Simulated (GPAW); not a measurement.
# PtSeS (1T multilayer): sheet polarisability

Aim: the sheet polarisability of PtSeS (1T multilayer), with and without local fields.

Calculated with GPAW 26.7.0; LDA and many-body steps on it, plane waves.

This is a report of a sequence of runs, with most program output left out.

## Step 1: The starting structure

The cell holds 6 atoms: 2 Pt, 2 S and 2 Se. Cell: a = 3.617 Å, b = 3.617 Å, c = 19.200 Å, α = 90.0°, β = 90.0°, γ = 120.0°. It derives from PtSeS. Vacuum lies along c.

Coordinates:

```xyz
6
Lattice="3.6170 0.0000 0.0000 -1.8085 3.1324 0.0000 0.0000 0.0000 19.2000" Properties=species:S:1:pos:R:3
Pt    0.0000    0.0000    7.2916
S     0.0000    2.0883    8.4570
Se    1.8085    1.0441    5.9709
Pt    0.0000    0.0000   11.9960
S     0.0000    2.0883   13.1757
Se    1.8085    1.0441   10.7078
```

The structure was relaxed with LDA. The runs that relaxed it are not among those shown. Spin-orbit coupling is left out unless a step names it.

## Step 2: Empty states on the mesh, 12×12×1 mesh, 124 bands

This step: GPAW 26.7.0; DFT, LDA, plane waves, PAW.

The sums over transitions need many empty states on a uniform mesh; this step solves for them.

Contents of run.py:

```python
import json
import numpy as np
from gpaw.mpi import world
from gpaw import GPAW

calc = GPAW('gs.gpw').fixed_density(kpts={'size': (12, 12, 1), 'gamma': True},
    nbands=144,
    convergence={'bands': 124},
    update_fermi_level=True,
    txt='nscf.txt')
calc.write('full.gpw', mode='all')
res = {}
kpts = calc.get_ibz_k_points()
res['kpts'] = kpts
res['eigenvalues'] = [calc.get_eigenvalues(kpt=k) for k in range(len(kpts))]
res['n_electrons'] = calc.get_number_of_electrons()

if world.rank == 0:
    with open('result.json', 'w') as f:
        json.dump(res, f, default=lambda x: x.tolist())
```

Run with:

```
> mpirun -n 8 gpaw python run.py
```

Run time: 73 s. Hardware: 8 MPI ranks of Arm Neoverse V1, shared host; peak memory 1.8 GiB.

This step gave:

```
gap                                                           : 0.2877 eV
k of the valence top                                          : 0.0833, 0, 0
k of the conduction bottom                                    : 0.3333, 0.3333, 0
least direct gap                                              : 0.9728 eV
k points computed                                             : 19
lowest point of the top converged band, above the valence top : 30.84 eV
```

On this mesh the gap is 0.288 eV.

## Step 3: RPA response

The response function is computed on a frequency grid, with local fields up to the given cutoff.

This step: linear response, RPA, on LDA, plane waves, PAW.

Contents of run.py:

```python
import json
import numpy as np
from gpaw.mpi import world
from gpaw.response.df import DielectricFunction

df = DielectricFunction('full.gpw',
    ecut=50,
    nbands=124,
    eta=0.2,
    frequencies={'type': 'nonlinear', 'domega0': 0.05, 'omega2': 10.0},
    intraband=False,
    truncation='2D',
    txt='df.txt')
res = {'optical': {}, 'eels': []}
for d in 'x':
    y0, y = df.get_polarizability(direction=d, xc='RPA', filename=None)
    res['optical'][d] = [y0.real, y0.imag, y.real, y.imag]
res['w'] = df.get_frequencies()
for q_c in [[0.0833333333, 0, 0], [0.25, 0, 0], [0.5, 0, 0], [0.75, 0, 0], [1.25, 0, 0]]:
    res['eels'].append(df.get_eels_spectrum(q_c=q_c, xc='RPA', filename=None))

if world.rank == 0:
    with open('result.json', 'w') as f:
        json.dump(res, f, default=lambda x: x.tolist())
```

Run with:

```
> mpirun -n 8 gpaw python run.py
```

Wall time 2.6 min (8 MPI ranks); peak memory 6 GiB.

Numbers from this step:

```yaml
static_polarisability_of_the_sheet_a: 19.41
the_same_without_local_fields: 21.06
```

The static value is 19.41.

RPA, broadening 0.2 eV. Im polarisability of the sheet against photon energy; read off at these points:

```csv
photon energy (eV),"xx, no local fields (Å)","xx, local fields (Å)"
0.0,0,0
1.0,13.3,12.2
1.6,21.8,19.6
2.0,16.9,15.3
2.4,18.9,17.3
3.0,12.9,12.1
4.0,6.47,6.52
5.0,3.80,3.77
6.0,4.71,4.58
7.0,5.77,5.61
8.0,4.20,4.15
9.0,2.58,2.31
10.0,2.28,1.86
11.0,2.72,2.13
12.0,2.95,2.36
13.0,2.19,1.90
14.0,1.63,1.36
15.0,1.33,1.09
16.0,0.940,1.03
17.0,0.674,0.825
18.0,0.540,0.659
19.0,0.434,0.537
20.0,0.344,0.463
21.0,0.293,0.394
22.0,0.263,0.381
23.0,0.216,0.317
24.0,0.200,0.271
25.0,0.181,0.248
26.0,0.163,0.208
27.0,0.157,0.184
28.0,0.150,0.177
29.0,0.129,0.161
30.0,0.116,0.148
31.0,0.102,0.131
32.0,0.0930,0.117
33.0,0.0794,0.107
34.0,0.0660,0.0936
35.0,0.0533,0.0824
36.0,0.0371,0.0693
37.0,0.0289,0.0575
38.0,0.0150,0.0388
39.0,0.00907,0.0170
```

## Step 4: RPA response, local-field cutoff (12×12×1 mesh, 124 bands, screening to 15 eV, broadening 0.2 eV)

Changes to run.py since step 3:

```diff
@@ -6,3 +6,3 @@
 df = DielectricFunction('full.gpw',
-    ecut=50,
+    ecut=15,
     nbands=124,
@@ -18,3 +18,3 @@
 res['w'] = df.get_frequencies()
-for q_c in [[0.0833333333, 0, 0], [0.25, 0, 0], [0.5, 0, 0], [0.75, 0, 0], [1.25, 0, 0]]:
+for q_c in [[0.5, 0, 0]]:
     res['eels'].append(df.get_eels_spectrum(q_c=q_c, xc='RPA', filename=None))
```

Run with:

```
> mpirun -n 8 gpaw python run.py
```

Elapsed: 58 s, on 8 MPI ranks; peak memory 3 GiB; 4 min of CPU time.

Numbers from this step:

```
static polarisability of the sheet (Å) : 21.06
the same without local fields          : 21.06
```

The static value is 21.06.

## Step 5: RPA response, fewer bands (12×12×1 mesh, 33 bands, screening to 50 eV, broadening 0.2 eV)

Changes to run.py since step 4:

```diff
@@ -6,4 +6,4 @@
 df = DielectricFunction('full.gpw',
-    ecut=15,
-    nbands=124,
+    ecut=50,
+    nbands=33,
     eta=0.2,
@@ -18,3 +18,3 @@
 res['w'] = df.get_frequencies()
-for q_c in [[0.5, 0, 0]]:
+for q_c in []:
     res['eels'].append(df.get_eels_spectrum(q_c=q_c, xc='RPA', filename=None))
```

Run with:

```
> mpirun -n 8 gpaw python run.py
```

The job ended after 18 s (8 MPI ranks; peak memory 5.4 GiB).

Numbers from this step:

| Quantity | Value |
| --- | --- |
| static polarisability of the sheet (Å) | 18.00 |
| the same without local fields | 19.38 |

## Step 6: RPA response, scissors (12×12×1 mesh, 124 bands, screening to 50 eV, broadening 0.2 eV)

Changes to run.py since step 5:

```diff
@@ -7,3 +7,3 @@
     ecut=50,
-    nbands=33,
+    nbands=124,
     eta=0.2,
@@ -12,2 +12,3 @@
     truncation='2D',
+    eshift=0.5,
     txt='df.txt')
```

Run with:

```
> mpirun -n 8 gpaw python run.py
```

Elapsed: 31 s, on 8 MPI ranks; peak memory 6 GiB.

Numbers from this step:

```
static polarisability of the sheet (Å) : 15.64
the same without local fields          : 16.85
```

The static value is 15.64.

The Im polarisability of the sheet has structure finer than the step of the table below, so its rows give means over 2 eV, whole bins alone (the curve runs from 0 to 39.8 eV). Peaks (eV: height): xx, no local fields 2.2: 22.0; xx, local fields 2.2: 20.0.

RPA, broadening 0.2 eV. The Im polarisability of the sheet by photon energy; means over each step:

```csv
photon energy (eV),"xx, no local fields (Å)","xx, local fields (Å)"
2,15.4,14.0
4,10.1,9.70
6,4.48,4.40
8,4.97,4.89
10,2.46,2.13
12,2.81,2.23
14,1.92,1.65
16,1.12,1.07
18,0.610,0.754
20,0.391,0.500
22,0.278,0.393
24,0.210,0.299
26,0.172,0.228
28,0.153,0.183
30,0.123,0.156
32,0.0976,0.126
34,0.0730,0.101
36,0.0457,0.0766
38,0.0219,0.0483
```

## Step 7: RPA response, unknown integration mode (12×12×1 mesh, 124 bands, screening to 30 eV, broadening 0.2 eV)

Changes to run.py since step 6:

```diff
@@ -6,3 +6,3 @@
 df = DielectricFunction('full.gpw',
-    ecut=50,
+    ecut=30,
     nbands=124,
@@ -12,3 +12,3 @@
     truncation='2D',
-    eshift=0.5,
+    integrationmode='gaussian',
     txt='df.txt')
```

Run with:

```
> mpirun -n 8 gpaw python run.py
```

It took 17 s on 8 MPI ranks; peak memory 1.3 GiB.

The run stopped with an error after 17 s.

The program's words: ValueError: Integration mode "gaussian" not implemented.

The fault put into this input: unknown integration mode.

## Step 8: The runs together

Times are wall times on 8 MPI ranks of Arm Neoverse V1, shared host, good to a factor of about two.

The polarisability of a sheet is α = (ε − 1) L / 4π, with L the height of the cell, and does not depend on L.

```csv
run,static polarisability (Å),without local fields,time
RPA response,19.41,21.06,2.6 min
"RPA response, local-field cutoff (12×12×1 mesh, 124 bands, screening to 15 eV, broadening 0.2 eV)",21.06,21.06,58 s
"RPA response, fewer bands (12×12×1 mesh, 33 bands, screening to 50 eV, broadening 0.2 eV)",18.00,19.38,18 s
"RPA response, scissors (12×12×1 mesh, 124 bands, screening to 50 eV, broadening 0.2 eV)",15.64,16.85,31 s
```

## Step 9: Summary of results

- RPA response: static polarisability (Å) 19.41
- RPA response, local-field cutoff (12×12×1 mesh, 124 bands, screening to 15 eV, broadening 0.2 eV): static polarisability (Å) 21.06
- RPA response, fewer bands (12×12×1 mesh, 33 bands, screening to 50 eV, broadening 0.2 eV): static polarisability (Å) 18.00
- RPA response, scissors (12×12×1 mesh, 124 bands, screening to 50 eV, broadening 0.2 eV): static polarisability (Å) 15.64

What this shows: In the optical limit the electronic static polarisability (Å) is 19.41, against 21.06 without local fields. RPA response, local-field cutoff (12×12×1 mesh, 124 bands, screening to 15 eV, broadening 0.2 eV): static polarisability (Å) = 21.06. RPA response, fewer bands (12×12×1 mesh, 33 bands, screening to 50 eV, broadening 0.2 eV): static polarisability (Å) = 18.00. RPA response, scissors (12×12×1 mesh, 124 bands, screening to 50 eV, broadening 0.2 eV): static polarisability (Å) = 15.64. ε(0) converges slowly with a Γ-centred mesh, and this one is not shown settled. Unless a shift is named, the levels are those of the density functional, and only a kernel with a long-range part can bind an exciton.

[Paths, hosts, dates, memory and timing lines, banners, echoed tables and standing remarks are left out of the program output.]

[Logs are printed without paths, hosts, clocks, repeated set-up lines and the standing remarks that a program may print on its own settings, such as how far it seeks lower states.]

[Runs of the session that timed out or met a known fault of the program may be left out.]

[Hosts, paths, dates, database ids (printed as entryN), source tags and the programs' standing remarks are cut or masked in the printed files.]
